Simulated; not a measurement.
# AlN (F-43m): F_N, q = −1, part 3 of 3

Aim: the structure, spin and electronic states of F_N in AlN (F-43m) with charge −1. The model is a cell of 54 host atoms with 1 N taken out and 1 F put in.

Plane-wave PAW DFT, r2SCAN, HSE06 and PBE0; relaxation and single points of a defect supercell at fixed charge in a uniform background.

So far. Step 4 (Single point): Under HSE06 at the first k-point of a 2×2×2 shifted mesh, the highest filled state is spin up, spread over 13 of 54 atoms, and the lowest empty one, 1.40 eV above it, is spin down, spread over 25 of 54 atoms.

**4. Single point (continued)**

Level of this step: plane-wave PAW DFT, HSE06; single point of a supercell at fixed charge in a uniform background; PAW set soft_1.

Valence density in the ac plane at fractional y = 0.417, through the centre, with atoms of N within 0.45 Å of it. It is the smooth field of the valence electrons, not physical close to the nuclei.

Values in e/Å³, 13 rows by 16 columns, each cell a mean:
```
0.2 0.3 0.4 0.3 0.2 0.2 0.3 0.3 0.3 0.2 0.1 0.2 0.4 0.4 0.3 0.2
0.6 0.4 0.1 0.1 0.3 0.7 0.6 0.2 0.1 0.2 0.4 0.5 0.3 0.1 0.1 0.3
2.1 2.3 0.7 0.2 0.3 1.6 2.9 1.3 0.2 0.2 0.8 2.4 1.7 0.4 0.1 0.5
1.4 2.9 1.8 0.4 0.2 0.8 2.3 2.2 0.7 0.2 0.5 2.1 3.0 1.2 0.3 0.3
0.3 0.6 0.7 0.4 0.2 0.2 0.4 0.5 0.4 0.2 0.1 0.4 0.8 0.6 0.3 0.1
0.3 0.2 0.1 0.1 0.2 0.1 0.1 0.2 0.2 0.1 0.2 0.3 0.2 0.1 0.1 0.2
1.5 1.4 0.4 0.1 0.2 0.2 0.1 0.2 0.2 0.2 0.5 1.4 1.2 0.3 0.1 0.4
1.8 3.3 1.8 0.4 0.2 0.2 0.2 0.2 0.2 0.2 0.4 2.0 3.3 1.6 0.3 0.3
0.5 1.3 1.2 0.5 0.2 0.2 0.2 0.2 0.2 0.2 0.2 0.6 1.5 1.3 0.5 0.2
0.2 0.2 0.2 0.2 0.2 0.2 0.2 0.1 0.1 0.2 0.2 0.2 0.2 0.2 0.2 0.2
1.0 0.7 0.2 0.1 0.2 0.8 1.0 0.4 0.1 0.1 0.5 0.8 0.4 0.1 0.1 0.4
2.1 3.0 1.3 0.3 0.2 1.3 3.1 2.1 0.4 0.2 0.7 2.5 2.5 0.7 0.2 0.4
0.8 2.2 1.8 0.5 0.2 0.5 1.6 2.0 0.8 0.2 0.3 1.4 2.7 1.5 0.4 0.2
```
Columns run along a (9.3 Å), rows up along c (9.3 Å). Atoms in or near the plane, at fractional coordinates: N at (0.08, 0.08), N at (0.08, 0.41), N at (0.08, 0.75), N at (0.41, 0.09), N at (0.40, 0.76), N at (0.75, 0.07), N at (0.76, 0.41), N at (0.74, 0.75).

Electrostatic potential energy in the ac plane at fractional y = 0.417, through the centre, with atoms of N within 0.45 Å of it. With pseudopotentials it is smooth inside the atoms' cores, unlike the true potential.

Ten even steps from '0' (-40 eV) to '9' (11 eV), each cell a mean:
```
67999976668999866678999766
67899987667999976668999976
78899999878999998778999998
77899999866899999878999999
42379999721489999633699999
50038989830059999710179999
73016877873148877851058777
77657866678778766776468766
67999876668999866678999766
67899987668999876668999876
77899999888999987778999998
87899999999999999888999999
52379999999999999853589999
50028988999999989840048999
73016877799999877862027877
77657866679999866677447766
67899976667999866767999866
66899987667999976667899976
77899999878999998767899998
87899999977999999888999999
52379999831489999844799999
50028988840048999720179999
73016877772027877850038777
77657866677668766775358766
```
Columns run along a (9.3 Å; values clipped at the 3rd and 97th percentile), rows up along c (9.3 Å). Atoms in or near the plane, at fractional coordinates: N at (0.08, 0.08), N at (0.08, 0.41), N at (0.08, 0.75), N at (0.41, 0.09), N at (0.40, 0.76), N at (0.75, 0.07), N at (0.76, 0.41), N at (0.74, 0.75).

**5. Single point, PBE0**

PBE0 on the same structure is run to see how far the result rests on the functional.

Contents of qm1_M1.hyb2/input.yaml:

```yaml
crystal:
  checkpoint: "../qm1_M1.hrelax.run"
  host: checkpoint
total_charge: -1
basis:
  ecutwfc: 420
  xc_grid: 2
hamiltonian:
  xc: pbe0
  pseudopotentials: { kind: paw, paw: { folder: soft_1 } }
kpoints:
  mp_grid: { grid: [2, 2, 2], shift: [0.5, 0.5, 0.5] }
magnetization:
  spin_polarized: true
  initial_magnetization: 1
  spin_locking: { lock_magnetization: hard }
scf:
  occupations: { method: fixed }
  max_iter: 80
output:
  forces: true
  charged_corrections:
    epsilon: 4.64
    static_epsilon: 8.51
    defect_position: [0.416667, 0.416667, 0.416667]
  eigenvalues: true
checkpoint:
  read: "../qm1_M1.hrelax.run"
  write: "../qm1_M1.hyb2.run"
  compress: false
  write_wavefunctions: false
  write_every: 100000
```

On the command line:

```
> dft run input.yaml --threads 8 --pin off --max-ram 18841MiB --backend cpu --events-out ev --progress --plain --runs-dir out
```

Numbers of over 12 decimals in the logs are rounded to 6 here.

Log:

```text
[...]
Warning: checkpoint.read: hamiltonian.xc differs: saved hse06, current pbe0; the SCF iterates under this deck's functional from the saved state
Warning: checkpoint.read: where the exact-exchange loop starts from the saved orbitals it accepts no state on its first cycle, because this run solves another Hamiltonian than the state is shown to have been converged in: a small first step does not show that [...]
[...]
Crystal: 54 atoms, lattice volume = 563.102 Å³
Basis set: ecut = 420 eV, 10969 PW (Γ), exchange–correlation on 128×128×128 points (8 copies of the dense FFT grid, shifted against one another)
Bands: 164, of which v1, the nominal top of the filled ones, is band 110 counted from 1 (109 counted from 0)
Symmetry: 1 space group operations
[...]
k-points: 4 of 8 (time reversal used)
[...]
Frozen-core exchange: fock
[...]
atom   1  Al     0.05078861     0.04475738     0.05016677
  atom   2  N     -0.02995805    -0.00242371    -0.04107576
  [... 7 atoms left out ...]
  atom  10  N     -0.08118569    -0.07525245    -0.03914770
  [... 5 atoms left out ...]
  atom  16  N     -0.00301593    -0.08940828     0.07344557
  [... 5 atoms left out ...]
  atom  22  N     -0.01642933    -0.05145095     0.00835288
  [... 3 atoms left out ...]
  atom  26  N     -0.04470495    -0.03763587    -0.06402692
  atom  27  Al     0.23612764     0.08332383     0.13493505
  atom  28  F     -0.06855985    -0.06767833    -0.01319677
  atom  29  Al    -0.00795563    -0.14045450    -0.00374676
  [... 3 atoms left out ...]
  atom  33  Al    -0.08477615    -0.06175081    -0.22678000
  atom  34  N     -0.13967552    -0.00269341    -0.04233766
  [... 10 atoms left out ...]
  atom  45  Al    -0.07912806    -0.01418489    -0.06356868
  [... 9 atoms left out ...]
  max |Σ_I F_I| component: 5.75e-5 eV/Å
[...]
E_corr1          = +0.542727  (monopole, q²α_M/2εL)
[...]
--- Band table (eV; the first three rows and the last of 8) ---
[...]
[... further k-points left out ...]
[key lines of the parts left out:]
Magnetization: 1.0000 μB (110.0000 up, 109.0000 down)
Free energy (F): -25380.666710 eV
Fermi energy:    9.756079 (↑ 9.756079, ↓ 7.418958) eV
```

The job ended after 6.7 min (8 threads of Arm Neoverse V2, shared host; peak memory 8.1 GiB; 51 min of CPU time).

Under PBE0 at a 2×2×2 shifted mesh the largest force component on this structure is 0.24 eV/Å, so it isn't at rest in these settings. Filled and empty levels lie 1.56 eV apart.

The largest moments in the atoms' spheres: N44 0.03, N12 0.03, N32 0.02, N10 0.02, N34 0.02, N46 0.02 μB.

**6. Outcome**

```yaml
charge: −1
total_moment: 1.00 μB, locked in the input
energy_gained_in_the_first_finished_relaxation_of_this_state_as_set_up: 3.89 eV, from the randomly displaced start
largest_displacement_from_the_ideal_sites_hse06: 1.75 Å, counted against the far atoms
neighbours_of_f28_hse06: Al 1.77, Al 1.78, Al 2.09, Al 2.14, N 2.33, N 2.35, N 2.35, N 2.37 Å
move_of_f28_off_its_site: 1.75 Å
highest_filled_state_at_the_first_k_point: spin up, spread over 13 of 54 atoms
lowest_empty_state_at_the_first_k_point: 1.40 eV above it, spin down, spread over 25 of 54 atoms
largest_moment_in_an_atom_s_sphere: 0.03 μB on N44, 3.2 Å from the centre
largest_moment_in_an_atom_s_sphere: 0.03 μB on N44, 3.2 Å from the centre
```

In words: At charge −1 the cell relaxes by 3.89 eV from its start (a figure that depends in part on that start) in its first finished relaxation; after the last one (HSE06) atoms stand up to 1.75 Å from the ideal sites; at the first k-point the highest filled state is spread over 13 of 54 atoms and the lowest empty one lies 1.40 eV above it. The energy fell by 3.895 eV from the randomly displaced start; against the sites as typed, F28 ends farthest off, by 1.72 Å, once the mean shift is taken out. F28 ends 1.73 Å from where it was put, so the defect's name tells the start alone. Under HSE06, first to last step the energy falls by 0.001 eV; the largest move, 0.011 Å, is that of Al29. Under HSE06 at a 2×2×2 shifted mesh the largest force component on this structure is 0.23 eV/Å, so it isn't at rest in these settings. What this leaves open: the structures are those of HSE06; force components of up to 0.24 eV/Å remain in a run at the final settings.

[Logs are printed without paths, hosts, clocks, repeated set-up lines and the standing remarks that a program may print on its own settings, such as how far it seeks lower states.]

[Hosts, paths, dates, database ids (printed as entryN), source tags and the programs' standing remarks are cut or masked in the printed files.]

[A defect's name tells the site on which it was built; relaxed atoms can leave that site.]

[For some hosts the program warned that the k-mesh of the response run may be too coarse for force constants and the static dielectric constant; such warnings are not shown here.]
